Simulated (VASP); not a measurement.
# Work function of Os(0001) from the bulk Fermi level, aligned through the core potential

Osmium is used in coatings for thermionic cathodes, whose emission depends exponentially on the work function. The clean (0001) face is a natural reference from which the effect of an adsorbed layer can be counted. A slab calculation supplies the vacuum level, but its Fermi level belongs to a film a few atomic layers thick. We want the level of the bulk crystal instead, measured from the same vacuum.

## Two calculations, two zeros

The work function is the energy needed to take an electron from the Fermi level to rest in the vacuum just outside the face:

$$\Phi = V_{vac} - E_F .$$

All potentials below are potential energies of an electron. For $E_F$ we want the bulk value $E_b$, which comes from a separate run without any vacuum.

In a periodic cell, Poisson's equation fixes the electrostatic potential only up to a constant. The constant shifts every eigenvalue, and the Fermi level with them, by the same amount. It differs between the bulk cell and the slab cell, so $V_{vac}-E_b$ has no meaning as it stands.

The link lies in the middle of the slab. The first approximation is that nuclei and electrons are arranged there as in the bulk. The difference of the two electrostatic potentials then obeys

$$\nabla^2\left(V_{slab}-V_{bulk}\right)=0$$

in that region. Apart from terms that die out away from the surfaces, the solution is a constant plus a uniform field. A metal screens the field, which leaves the constant $\delta$. The exchange-correlation potential of a semilocal functional depends only on the local density and its gradients, so it adds no further offset.

Any local marker of the potential now gives $\delta$. We take the potential at an atomic core, defined in the same way in both runs:

$$\delta = C_{s,Os}-C_{b,Os}.$$

The bulk level on the slab's zero, and the work function, are

$$E_b' = E_b+\delta,\qquad \Phi = V_{vac}-E_b' .$$

Written out,

$$\Phi=(V_{vac}-C_{s,Os})-(E_b-C_{b,Os}).$$

Each bracket belongs to one run, and its arbitrary constant cancels.

In a film, motion along the normal is quantised into subbands, and the Fermi level swings with thickness as they cross it. The bulk level has no such swing, so $\Phi$ should settle sooner than the direct value. This is an expectation rather than a theorem, because the potential step at the surface is still made by the film's own electrons.

## The numbers for osmium

| quantity | symbol | value | unit | origin |
| --- | --- | --- | --- | --- |
| Fermi level of the bulk crystal, on that run's own zero | $E_b$ | 9.412 | eV | computed [1] |
| vacuum level above the upper face, on the slab's zero | $V_{vac}$ | 8.520 | eV | computed [1] |
| Fermi level of the slab | $E_s$ | 3.103 | eV | computed [1] |
| distance between the slab's outer atomic planes | $t$ | 14.96 | Å | computed [1] |
| electrostatic potential at the core of Os in the bulk | $C_{b,Os}$ | −43.0133 | eV | computed [1] |
| the same at the Os atom nearest the middle of the slab | $C_{s,Os}$ | −49.3321 | eV | computed [1] |
| core potential at the outermost atom, Os | $C_{s,out}$ | −49.0631 | eV | computed [1] |
| core potential at the Os atom of the next layer outwards | $C_{s,next}$ | −49.2948 | eV | computed [1] |

[1] Computed: VASP 6.6.1, plane waves and PAW, Kohn-Sham DFT, PBEsol.

Osmium is the only element present, so there is one marker and one shift:

$$\delta=-49.3321\ \text{eV}-(-43.0133\ \text{eV})=-6.319\ \text{eV}.$$

The bulk Fermi level on the slab's zero is

$$E_b'=9.412\ \text{eV}-6.319\ \text{eV}=3.093\ \text{eV},$$

and the work function follows:

$$\Phi=8.520\ \text{eV}-3.093\ \text{eV}=5.427\ \text{eV}.$$

The slab's own Fermi level gives the direct value

$$\Phi_{dir}=8.520\ \text{eV}-3.103\ \text{eV}=5.417\ \text{eV}.$$

The film's level lies above the transferred bulk level by

$$\Delta_q=3.103\ \text{eV}-3.093\ \text{eV}=0.010\ \text{eV}.$$

We must still ask whether the middle is bulk-like. The core potential one layer outwards from the middle differs from the middle value by

$$\Delta C=-49.2948\ \text{eV}-(-49.3321\ \text{eV})=0.037\ \text{eV}.$$

At the outermost atom the same difference is 0.269 eV. Most of the surface disturbance has therefore gone, but the potential is not yet flat from layer to layer.

| quantity | this estimate | held against | unit | estimate less reference |
| --- | --- | --- | --- | --- |
| work function by the bulk reference; reference: the slab's own Fermi level | 5.427 | 5.417 (a) | eV | +0.010 |

(a) Full calculation, as in [1].

## What the agreement shows

The reference is the direct reading from the same PBEsol slab. The vacuum level cancels from the comparison, which therefore tests only the alignment of the two Fermi levels.

The two values agree within the doubt of the method. An error in $C_{s,Os}$ enters $\Phi$ with its full size and opposite sign. Had we taken the marker one layer further out, $\Phi$ would have been 0.037 eV lower, and the difference between the routes would have changed sign. The different k meshes of the two runs also matter at a few hundredths of an electronvolt. The sign of $\Delta_q$ thus tells us nothing certain about confinement in this film.

The bulk Fermi level is carried over by the shift of the core potential, and the computed work function is 5.43 eV, with an alignment doubt of a few hundredths. A comparison with a measured surface would also bring in the error of the functional, which cannot be judged here because both routes share it.

The method fails if the middle of the slab is strained or still disturbed by the faces. In an insulating slab with an internal field it also fails, since no single constant then joins the two potentials.

## The next calculation

The next step is a series of thicker slabs, with the bulk and slab runs brought to the same plane-wave cutoff (here 420 and 320 eV) and to matched, converged k meshes. The full calculation shows that the core potential oscillates from layer to layer as it settles: just beneath the surface layer it lies roughly 0.2 eV below the middle value, and one layer further in it lies above it. The present slab therefore does not tell us which way $\Phi$ will move. The direct value should also swing about its limit, so several thicknesses are needed for either route.

Measured cost of this study's runs, whether or not they are used above (VASP, PBEsol, Os), all on 4 MPI ranks of Intel Xeon 6975P-C (Granite Rapids), shared host:

| run | atoms | k-mesh | cutoff | wall time |
| --- | --- | --- | --- | --- |
| cell relaxation | 2 | 16×16×9 | 420 eV | 16 s |
| relaxation of atoms | 8 | 15×15×1 | 320 eV | 49 s |
| SCF | 8 | 15×15×1 | 320 eV | 19 s |
